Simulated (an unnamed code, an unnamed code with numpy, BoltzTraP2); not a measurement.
# Carriers in Cd2SeS (invented, CuAu-ordered zincblende type), part 2 of 3

Wanted: the gap, valleys, effective masses and constant-relaxation-time transport of Cd2SeS (invented, CuAu-ordered zincblende type).

unnamed code; DFT PBE, scalar-relativistic, plane waves, PAW.

So far, gap on the ground-state mesh (eV): step 2 (a first look on a coarse mesh) 0.828; step 3 (rough relaxation) 0.708; step 4 (relaxation) 0.711; step 5 (tight relaxation) 0.711. The relaxed cell has a = 4.287, c = 6.056 Å (conventional setting).

## 6. Bands over the whole zone

Transport needs the bands over the whole zone. They are solved at fixed density on 14×14×10 points, with empty bands.

input.yaml reads:

```yaml
crystal:
  lattice:
    - [4.2870995595, 0.0, 0.0]
    - [0.0, 4.2870995595, 0.0]
    - [0.0, 0.0, 6.0560825748]
  atoms:
    - { symbol: S, position: [0.0, 0.0, 0.0] }
    - { symbol: Se, position: [0.5, 0.5, 0.5] }
    - { symbol: Cd, position: [0.0, 0.5, 0.2379723585] }
    - { symbol: Cd, position: [0.5, 0.0, 0.7620276415] }
kpoints:
  mp_grid: { grid: [6, 6, 6] }
  band_path:
    path:
      - [[0.0, 0.0, 0.0], [0.0, 0.5, 0.0], [0.5, 0.5, 0.0], [0.0, 0.0, 0.0], [0.0, 0.0, 0.5], [0.0, 0.5, 0.5], [0.5, 0.5, 0.5], [0.0, 0.0, 0.5]]
      - [[0.0, 0.5, 0.0], [0.0, 0.5, 0.5]]
      - [[0.5, 0.5, 0.0], [0.5, 0.5, 0.5]]
    npoints: 8
hamiltonian:
  xc: pbe
scf:
  occupations: { method: gaussian, width: 0.01 }
  n_extra_bands: 10
output:
  eigenvalues: true
  boltztrap: { nscf_kmesh: [14, 14, 10] }
checkpoint:
  read: start.run
  write: ck
  compress: false
  write_wavefunctions: false
  write_every: 100000
```

Run with:

```
dft run input.yaml --threads 2 --pin off --max-ram 5120MiB --backend cpu --events-out ev --progress --plain --runs-dir out
```

Numbers of over 12 decimals in the logs are rounded to 6 here.

Output:

```text
Warning: checkpoint.read: basis.xc_grid differs: saved 2, current 1 (points along each axis for each point of the dense box; where the key is left out runs that use forces, runs that use the stress, dielectric runs by a finite field, finite-displacement phonons, runs of phonons.displacement_patterns under a GGA or a meta-GGA, phonons by method: dfpt, dielectric runs by the response, runs on support functions, runs on [...]
[...]
Crystal: 4 atoms, lattice volume = 111.306 Å³
Basis set: ecut = 420 eV, 2173 PW (Γ)
Bands: 41, of which v1, the nominal top of the filled ones, is band 31 counted from 1 (30 counted from 0)
Symmetry: 8 space group operations
[...]
k-points: 40 of 216 (time reversal used)
[...]
SCF iter   2: F=-22882.598923 eV  HF=-22882.598923 eV  |F-HF|=7.75e-10  |Δ(HF+E_count)|=   1.01e-8  Δρ=5.15e-7  dr2=2.21e-10  ethr=1.00e-12  ⟨swp⟩=5.3  Hψ=5470  notcnv=0
SCF 1 converged in 2 iterations: F = -22882.598923 eV  dr2 = 2.21e-10
[...]
NSCF: frozen V_eff on 75 k-points
[...]
SCF converged after 2 iterations
Free energy (F): -22882.598923 eV
[...]
Internal energy: -22882.598923 eV  (E = F + TS)
E sigma→0 (E₀):  -22882.598923 eV
Fermi energy:    6.899455 eV
[...]
--- Band table (eV; the first three rows and the last of 40) ---
  k-point 0: bands = [... 27 lower, 4.7807, 6.5001, 6.5441, 6.5441, 7.2547, 9.9517, 10.4805, 12.7494, ... 6 higher]
  k-point 1: bands = [... 27 lower, 4.8713, 5.8319, 6.4107, 6.4107, 7.9791, 10.0461, 10.5070, 12.4108, ... 6 higher]
  k-point 2: bands = [... 27 lower, 5.1135, 5.1135, 6.0872, 6.0872, 8.9689, 10.1811, 10.6095, 11.7247, ... 6 higher]
  k-point 39: bands = [... 27 lower, 4.4070, 4.4929, 4.4929, 4.5651, 11.4800, 11.4800, 11.7953, 11.8773, ... 6 higher]
```

Run time: 51 s. Hardware: 2 threads of Arm Neoverse V1, shared host; peak memory 0.68 GiB.

This step gave:

* free energy: -22882.5989 eV

Electronic bands along the path, in eV, zero at the Fermi level of the run; v1 is the highest filled band, c1 the lowest empty one:

```
    point     v4     v3     v2     v1    c1    c2    c3    c4
        Γ  -2.12  -0.40  -0.35  -0.35  0.35  3.05  3.58  5.85
  halfway  -2.17  -1.82  -1.01  -0.50  1.99  3.58  4.75  5.38
        X  -2.27  -2.23  -1.35  -0.83  3.38  3.51  5.36  5.74
  halfway  -2.20  -2.12  -1.98  -1.65  3.58  3.88  4.17  4.17
        M  -2.23  -2.07  -2.07  -1.93  2.83  3.24  3.60  3.60
  halfway  -2.45  -2.34  -1.32  -1.29  2.87  4.14  4.60  4.99
        Γ  -2.12  -0.40  -0.35  -0.35  0.35  3.05  3.58  5.85
  halfway  -1.92  -1.51  -0.64  -0.64  1.58  3.24  3.64  5.18
        Z  -1.57  -1.57  -1.06  -1.06  2.88  2.93  4.09  4.23
  halfway  -1.46  -1.36  -1.17  -0.94  2.69  2.83  5.21  5.51
        R  -1.33  -1.10  -1.04  -0.80  2.13  2.33  6.21  6.22
  halfway  -2.35  -2.02  -1.52  -1.47  3.45  3.69  5.22  5.32
        A  -2.49  -2.41  -2.41  -2.33  4.58  4.58  4.90  4.98
  halfway  -2.41  -2.11  -1.14  -1.03  3.45  3.48  5.44  5.73
        Z  -1.57  -1.57  -1.06  -1.06  2.88  2.93  4.09  4.23
jump to X  -2.27  -2.23  -1.35  -0.83  3.38  3.51  5.36  5.74
  halfway  -1.65  -1.60  -1.34  -0.81  2.73  2.90  5.69  5.86
        R  -1.33  -1.10  -1.04  -0.80  2.13  2.33  6.21  6.22
jump to M  -2.23  -2.07  -2.07  -1.93  2.83  3.24  3.60  3.60
  halfway  -2.37  -2.24  -2.24  -2.14  3.60  3.85  4.04  4.04
        A  -2.49  -2.41  -2.41  -2.33  4.58  4.58  4.90  4.98
```

The electronic bands as a text plot (rows in eV, shown from -4.6 to 3.6 only):

```
    3.4 | +++  +  +++++       +            ++      ++   ++   ++
    3.1 |+    +      ++++    +++++++++     +        ++++ +   +
    2.7 |    +      ++   +        +++++   +               +
    2.4 |                 ++     +    ++++                 ++
    2.1 |   +                           +                   +
    1.7 |  +                +   +
    1.4 |
    1.0 | +
    0.7 |+                   + +
    0.4 |                     +
    0.0 |
   -0.3 |***                 ***
   -0.7 |*******            **  *       *               *****
   -1.0 | * *   *         **   * **********        *****    *
   -1.3 |     ** *       *  *   *    ********     *  ********
   -1.7 |  ***  ****   **        ****     ***    *  * **  *
   -2.0 |**** * ********  ** *****         **** *  ***  **   **
   -2.4 | *   ***************     *         ********    *    ****
   -2.7 |  ***           *         *         ** ***   **
   -3.1 |    *                    * *                ***
   -3.4 |     *         *        *   *              *
   -3.7 |      ****    *        *     *           **    **
   -4.1 |******   **************      **   ********      **  ****
   -4.4 |                              ******             ***
         Γ     X     M        Γ   Z      R     A       Z|X R|M  A
```

On this path the gap is direct, 0.71 eV, with the valence top at Γ and the conduction bottom at Γ.

## 7. Effective masses

The curvature is taken from levels at small steps around each extremum, in 13 directions and at two step lengths.

input.yaml, the sections that differ from step 6:

```yaml
kpoints:
  mp_grid: { grid: [6, 6, 6] }
output:
  eigenvalues: true
  eigenstates:
    kpoints:
      - [0.0, 0.0, 0.0]
      - [0.005458505, 0.0, 0.0]
      - [0.0, 0.005458505, 0.0]
      - [0.0, 0.0, 0.007710844]
      - [0.003859746, 0.003859746, 0.0]
      - [0.003859746, -0.003859746, 0.0]
      - [0.003859746, 0.0, 0.00545239]
      - [0.003859746, 0.0, -0.00545239]
      [... 151 more points cut here ...]
# crystal, hamiltonian, scf, checkpoint: as in step 6
```

Output:

```text
[...]
Crystal: 4 atoms, lattice volume = 111.306 Å³
Basis set: ecut = 420 eV, 2173 PW (Γ)
Bands: 41, of which v1, the nominal top of the filled ones, is band 31 counted from 1 (30 counted from 0)
Symmetry: 8 space group operations
[...]
k-points: 40 of 216 (time reversal used)
[...]
SCF iter   2: F=-22882.598923 eV  HF=-22882.598923 eV  |F-HF|=7.75e-10  |Δ(HF+E_count)|=   1.01e-8  Δρ=5.15e-7  dr2=2.21e-10  ethr=1.00e-12  ⟨swp⟩=5.3  Hψ=5470  notcnv=0
SCF 1 converged in 2 iterations: F = -22882.598923 eV  dr2 = 2.21e-10
[...]
SCF converged after 2 iterations
Free energy (F): -22882.598923 eV
[...]
Internal energy: -22882.598923 eV  (E = F + TS)
E sigma→0 (E₀):  -22882.598923 eV
Fermi energy:    6.899455 eV
[...]
--- Band table (eV; the first three rows and the last of 40) ---
  k-point 0: bands = [... 27 lower, 4.7807, 6.5001, 6.5441, 6.5441, 7.2547, 9.9517, 10.4805, 12.7494, ... 6 higher]
  k-point 1: bands = [... 27 lower, 4.8713, 5.8319, 6.4107, 6.4107, 7.9791, 10.0461, 10.5070, 12.4108, ... 6 higher]
  k-point 2: bands = [... 27 lower, 5.1135, 5.1135, 6.0872, 6.0872, 8.9689, 10.1811, 10.6095, 11.7247, ... 6 higher]
  k-point 39: bands = [... 27 lower, 4.4070, 4.4929, 4.4929, 4.5651, 11.4800, 11.4800, 11.7953, 11.8773, ... 6 higher]
```

Wall time 38 s (2 threads); peak memory 0.59 GiB; 75 s of CPU time.

Numbers from this step:

* gap: 0.7106 eV
* least direct gap at the extrema: 0.7106 eV

Principal masses from central differences at 0.008 and 0.03 1/Å; none where several bands meet, where no mass tensor could be fitted or where the gap at the point is too small for a parabola. Band extrema:

```
      band  point  k1    k2    k3  valleys in the zone  degeneracy  E - E_VBM (eV)  direct gap there (eV)  m1 (m_e)  m2 (m_e)  m3 (m_e)  DOS mass of one valley (m_e)  conductivity mass (m_e)  non-parabolicity (1/eV)
conduction      Γ   0     0     0                    1           1          0.7106                 0.7106    0.0801    0.0801    0.0826                        0.0809                   0.0809                      1.3
   valence      Γ   0     0     0                    1           2               0                 0.7106         -         -         -                             -                        -                        -
   valence      R   0  -0.5  -0.5                    2           1         -0.4444                  2.932     0.229      3.04      18.3                          2.34                    0.632                        -
```

Cartesian directions of the cell. Directional masses, by row:

```csv
band,point,branch from the edge,offset from the edge (eV),m along 100 (m_e),m along 010 (m_e),m along 001 (m_e),m along 110 (m_e),m along 101 (m_e),m along 011 (m_e),m along 111 (m_e)
conduction,Γ,1,0,0.0801,0.0801,0.0826,0.08,0.0813,0.0813,0.0809
valence,Γ,1,0,3.72,3.72,0.812,0.764,1.33,1.33,0.778
valence,Γ,2,0,0.0767,0.0767,0.812,0.0833,0.144,0.144,0.122
valence,Γ,3,0.044,0.781,0.781,0.0863,0.783,0.151,0.151,0.204
valence,R,1,0,0.229,2.97,15.8,0.425,0.452,5.11,0.638
```

The band alignment (eV, zero at the valence-band maximum):

```csv
,energy (eV)
conduction Γ,0.71
valence Γ,0.00
valence Γ,0.00
valence Γ,-0.04
valence R,-0.44
```

The refined gap is 0.711 eV, within a few meV of the value on the ground-state mesh.

## 8. Transport from the interpolated bands

Boltzmann transport with one relaxation time: doping only moves the chemical potential, and τ drops out of the Seebeck and Hall coefficients.

This step: DFT PBE, scalar-relativistic, plane waves, PAW (unnamed code with numpy post-processing).

This step gave:

| Item | Value |
| --- | --- |
| hole density-of-states mass at 300 K | 1.83 m_e, all valleys |
| electron density-of-states mass at 300 K | 0.0926 m_e, all valleys; rough where light |
| gap used | 0.7106 eV |

Rigid bands, constant relaxation time; rows that the mesh does not resolve are left out; y agrees with x. Transport, by row:

| T (K) | doping (cm^-3, + holes) | mu - E_VBM (eV) | S x (uV/K) | S z (uV/K) | sigma/tau x (1/(Ω m s)) | sigma/tau z (1/(Ω m s)) | kappa_e/tau x (W/(m K s)) | kappa_e/tau z (W/(m K s)) | S² sigma/tau x (W/(m K² s)) | S² sigma/tau z (W/(m K² s)) | R_H, B along z (cm³/C) | Lorenz number (1e-8 V²/K²) | conductivity mass (m_e) | minority/majority carriers | mean S with tau ~ 1/DOS (uV/K) |
| --- | --- | --- | --- | --- | --- | --- | --- | --- | --- | --- | --- | --- | --- | --- | --- |
| 300 | -3.00e20 | 1.575 | -12.4 | -11.4 | 2.76e19 | 2.80e19 | 2.02e14 | 2.05e14 | 4.23e9 | 3.67e9 | -0.0204 | 2.44 | 0.305 | 7.20e-28 | 0.5 |
| 300 | -1.00e20 | 1.248 | -21.7 | -18.4 | 1.33e19 | 1.31e19 | 9.68e13 | 9.49e13 | 6.23e9 | 4.44e9 | -0.0622 | 2.42 | 0.213 | 6.80e-22 | 0.5 |
| 300 | 1.00e17 | 0.1663 | 788.7 | 780.9 | 3.13e15 | 2.78e15 | 1.97e10 | 1.86e10 | 1.95e9 | 1.70e9 | 41.3 | 2.13 | 0.935 | 5.10e-9 | 712.3 |
| 300 | 1.00e18 | 0.1067 | 590.4 | 582.8 | 3.13e16 | 2.78e16 | 1.97e11 | 1.86e11 | 1.09e10 | 9.44e9 | 4.13 | 2.14 | 0.935 | 5.10e-11 | 514.1 |
| 300 | 3.00e18 | 0.078 | 496.1 | 488.6 | 9.39e16 | 8.33e16 | 5.90e11 | 5.57e11 | 2.31e10 | 1.99e10 | 1.37 | 2.14 | 0.935 | 5.60e-12 | 420 |
| 300 | 1.00e19 | 0.046 | 393.6 | 386.8 | 3.13e17 | 2.77e17 | 1.97e12 | 1.85e12 | 4.85e10 | 4.14e10 | 0.411 | 2.14 | 0.936 | 4.80e-13 | 318.3 |
| 300 | 3.00e19 | 0.015 | 302.3 | 297.4 | 9.41e17 | 8.22e17 | 5.93e12 | 5.53e12 | 8.60e10 | 7.27e10 | 0.136 | 2.14 | 0.938 | 4.90e-14 | 229.4 |
| 300 | 1.00e20 | -0.0244 | 209 | 208.5 | 3.14e18 | 2.69e18 | 1.99e13 | 1.81e13 | 1.37e11 | 1.17e11 | 0.0412 | 2.15 | 0.942 | 3.20e-15 | 144.7 |
| 300 | 3.00e20 | -0.073 | 135.1 | 139.2 | 9.42e18 | 8.07e18 | 6.02e13 | 5.29e13 | 1.72e11 | 1.56e11 | 0.0149 | 2.15 | 0.942 | 1.60e-16 | 89.8 |
| 300 | 1.00e21 | -0.1608 | 71.1 | 72.1 | 3.09e19 | 2.77e19 | 2.10e14 | 1.83e14 | 1.56e11 | 1.44e11 | 0.00508 | 2.25 | 0.945 | 1.60e-18 | 45.5 |
| 600 | -3.00e20 | 1.569 | -27 | -28.6 | 2.74e19 | 2.78e19 | 3.98e14 | 4.05e14 | 2.00e10 | 2.28e10 | -0.0205 | 2.42 | 0.307 | 4.60e-14 | 0.7 |
| 600 | -1.00e20 | 1.239 | -40.9 | -41.5 | 1.31e19 | 1.29e19 | 1.87e14 | 1.86e14 | 2.19e10 | 2.22e10 | -0.0628 | 2.39 | 0.216 | 8.10e-11 | -2.5 |
| 600 | -3.00e19 | 0.9949 | -71.3 | -70.4 | 5.38e18 | 5.34e18 | 7.29e13 | 7.24e13 | 2.74e10 | 2.64e10 | -0.212 | 2.26 | 0.158 | 3.00e-8 | -16.8 |
| 600 | -1.00e19 | 0.851 | -120.4 | -119.3 | 2.15e18 | 2.16e18 | 2.70e13 | 2.69e13 | 3.12e10 | 3.07e10 | -0.638 | 2.08 | 0.131 | 1.50e-6 | -65.4 |
| 600 | -3.00e18 | 0.7472 | -199.3 | -198.4 | 7.14e17 | 7.19e17 | 8.27e12 | 8.26e12 | 2.84e10 | 2.83e10 | -2.13 | 1.92 | 0.118 | 3.70e-5 | -140.8 |
| 600 | -1.00e18 | 0.6767 | -285.2 | -284.4 | 2.47e17 | 2.49e17 | 2.78e12 | 2.77e12 | 2.01e10 | 2.01e10 | -6.37 | 1.87 | 0.114 | 4.30e-4 | -222.7 |
| 600 | -1.00e17 | 0.5535 | -466.6 | -467 | 2.64e16 | 2.66e16 | 5.19e11 | 4.90e11 | 5.75e9 | 5.80e9 | -60.2 | 3.21 | - | 0.045 | -411.2 |
| 600 | 1.00e17 | 0.3926 | 452.4 | 404.4 | 4.44e15 | 4.03e15 | 1.44e12 | 1.39e12 | 9.08e8 | 6.60e8 | -73.3 | 55.1 | - | 0.045 | -642.9 |
| 600 | 1.00e18 | 0.2758 | 687.6 | 686.2 | 3.12e16 | 2.72e16 | 5.66e11 | 5.13e11 | 1.47e10 | 1.28e10 | 4.28 | 3.06 | 0.944 | 4.90e-4 | 190.5 |
| 600 | 3.00e18 | 0.2189 | 598.8 | 598.4 | 9.32e16 | 8.13e16 | 1.17e12 | 1.01e12 | 3.34e10 | 2.91e10 | 1.5 | 2.08 | 0.948 | 5.50e-5 | 468.1 |
| 600 | 1.00e19 | 0.1562 | 496 | 495.8 | 3.10e17 | 2.71e17 | 3.69e12 | 3.14e12 | 7.64e10 | 6.65e10 | 0.452 | 1.97 | 0.948 | 4.90e-6 | 422.6 |
| 600 | 3.00e19 | 0.0979 | 402.3 | 402.2 | 9.31e17 | 8.12e17 | 1.10e13 | 9.36e12 | 1.51e11 | 1.31e11 | 0.151 | 1.96 | 0.949 | 5.30e-7 | 334.9 |
| 600 | 1.00e20 | 0.0306 | 301.6 | 301.7 | 3.10e18 | 2.70e18 | 3.69e13 | 3.10e13 | 2.82e11 | 2.46e11 | 0.0458 | 1.96 | 0.95 | 4.30e-8 | 238.1 |
| 600 | 3.00e20 | -0.0399 | 214.3 | 214.4 | 9.27e18 | 8.09e18 | 1.12e14 | 9.26e13 | 4.25e11 | 3.72e11 | 0.0156 | 1.98 | 0.952 | 3.70e-9 | 158.5 |
| 600 | 1.00e21 | -0.1447 | 130.6 | 127 | 3.04e19 | 2.67e19 | 3.88e14 | 3.13e14 | 5.18e11 | 4.31e11 | 0.00483 | 2.07 | 0.967 | 1.50e-10 | 85.4 |
| 900 | -1.00e20 | 1.224 | -61.6 | -62.7 | 1.28e19 | 1.26e19 | 2.67e14 | 2.67e14 | 4.86e10 | 4.97e10 | -0.0637 | 2.33 | 0.221 | 5.90e-7 | -6.9 |
| 900 | -3.00e19 | 0.9736 | -104.8 | -104 | 5.12e18 | 5.08e18 | 9.90e13 | 9.88e13 | 5.63e10 | 5.49e10 | -0.215 | 2.15 | 0.166 | 5.00e-5 | -36.8 |
| 900 | -1.00e19 | 0.8184 | -166.8 | -165.6 | 1.99e18 | 1.99e18 | 3.63e13 | 3.61e13 | 5.54e10 | 5.46e10 | -0.649 | 2.02 | 0.142 | 0.0011 | -98.6 |
| 900 | -3.00e18 | 0.6955 | -250.6 | -249.9 | 6.56e17 | 6.58e17 | 1.35e13 | 1.31e13 | 4.12e10 | 4.11e10 | -2.12 | 2.27 | 0.131 | 0.018 | -184.5 |
| 900 | -1.00e18 | 0.6111 | -309 | -311.2 | 2.60e17 | 2.60e17 | 1.10e13 | 9.98e12 | 2.48e10 | 2.52e10 | -5.38 | 4.56 | - | 0.14 | -265.2 |
| 900 | -1.00e17 | 0.5415 | -282.3 | -297.5 | 1.21e17 | 1.20e17 | 1.69e13 | 1.48e13 | 9.67e9 | 1.06e10 | -10.6 | 14.9 | - | 0.8 | -339.2 |
| 900 | 1.00e17 | 0.5238 | -242.2 | -264.3 | 1.03e17 | 1.01e17 | 1.94e13 | 1.70e13 | 6.02e9 | 7.05e9 | -11.8 | 20.2 | - | 0.8 | -358 |
| 900 | 1.00e18 | 0.4571 | 102.4 | 53.4 | 7.33e16 | 6.85e16 | 2.63e13 | 2.40e13 | 7.68e8 | 1.95e8 | -9.27 | 39.6 | - | 0.15 | -426.2 |
| 900 | 3.00e18 | 0.3823 | 489.5 | 461.3 | 1.07e17 | 9.46e16 | 1.91e13 | 1.82e13 | 2.57e10 | 2.01e10 | -0.717 | 20.2 | 0.837 | 0.021 | -453.1 |
| 900 | 1.00e19 | 0.2901 | 536.7 | 527.9 | 3.08e17 | 2.66e17 | 1.13e13 | 9.96e12 | 8.87e10 | 7.41e10 | 0.372 | 4.1 | 0.96 | 0.002 | -138.4 |
| 900 | 3.00e19 | 0.2039 | 458.4 | 452 | 9.10e17 | 7.84e17 | 1.77e13 | 1.38e13 | 1.91e11 | 1.60e11 | 0.148 | 2.1 | 0.974 | 2.20e-4 | 255.2 |
| 900 | 1.00e20 | 0.1068 | 358 | 351.6 | 3.02e18 | 2.60e18 | 5.29e13 | 3.99e13 | 3.88e11 | 3.22e11 | 0.0453 | 1.87 | 0.977 | 1.90e-5 | 278.9 |
| 900 | 3.00e20 | 0.0113 | 267.4 | 260.2 | 9.03e18 | 7.76e18 | 1.58e14 | 1.17e14 | 6.46e11 | 5.26e11 | 0.0152 | 1.86 | 0.982 | 1.80e-6 | 203.8 |
| 900 | 1.00e21 | -0.1156 | 175.8 | 165.2 | 2.96e19 | 2.52e19 | 5.30e14 | 3.87e14 | 9.14e11 | 6.87e11 | 0.00448 | 1.91 | 1 | 1.10e-7 | 118.8 |

Mean of the diagonal. The Seebeck coefficient by p-type doping:

| p-type doping (cm^-3) | 300 K (μV/K) | 600 K (μV/K) | 900 K (μV/K) |
| --- | --- | --- | --- |
| 1.0e17 | 786 | 436 | -250 |
| 1.0e18 | 588 | 687 | 86 |
| 3.0e18 | 494 | 599 | 480 |
| 1.0e19 | 391 | 496 | 534 |
| 3.0e19 | 301 | 402 | 456 |
| 1.0e20 | 209 | 302 | 356 |
| 3.0e20 | 136 | 214 | 265 |
| 1.0e21 | 71.5 | 129 | 172 |

The density of states has structure finer than the step of the table below, so its rows give means over 0.1 eV, whole bins alone (the curve runs from -1.5 to 2.2 eV). Peaks (eV: height): -1.44: 5.13, -0.76: 4.35, -0.48: 3.94.

Table of density of states by energy, zero at the valence-band maximum; means over each step:

energy (eV), density of states (states/eV/cell) and a bar:
```
     -1.4       4.98 ##############################
     -1.3       4.92 ##############################
     -1.2       4.95 ##############################
     -1.1       4.79 #############################
     -1.0       3.99 ########################
     -0.9       3.47 #####################
     -0.8       3.89 #######################
     -0.7       3.23 ###################
     -0.6       3.15 ###################
     -0.5       3.80 #######################
     -0.4       2.57 ###############
     -0.3       1.80 ###########
     -0.2       1.31 ########
     -0.1       0.81 #####
      0.0       0.14 #
      0.1       0.00 
      0.2       0.00 
      0.3       0.00 
      0.4       0.00 
      0.5       0.00 
      0.6       0.00 
      0.7       0.00 
      0.8       0.01 
      0.9       0.01 
      1.0       0.02 
      1.1       0.03 
      1.2       0.04 
      1.3       0.05 
      1.4       0.06 
      1.5       0.08 
      1.6       0.10 #
      1.7       0.12 #
      1.8       0.14 #
      1.9       0.17 #
      2.0       0.20 #
      2.1       0.24 #
```

The hot, lightly doped rows show conduction by both carriers. Its onset is set by the gap, which a semilocal level does not get right.

Settings: bands on 14×14×10 points, 1378 star functions (5 a point), sums on 81×81×55; no shift of the gap.

The thermal density-of-states mass of electrons, 0.093 mₑ, differs from 0.081 mₑ from the curvature and the valley count: the sum on the mesh is rough for so light a band.

(Continued in part 3 of 3.)

[Launcher and loader lines and one remark on files are left out of these logs.]

[Logs are printed without paths, hosts, clocks, repeated set-up lines and the standing remarks that a program may print on its own settings, such as how far it seeks lower states.]

[Hosts, paths, dates, database ids (printed as entryN), source tags and the programs' standing remarks are cut or masked in the printed files.]
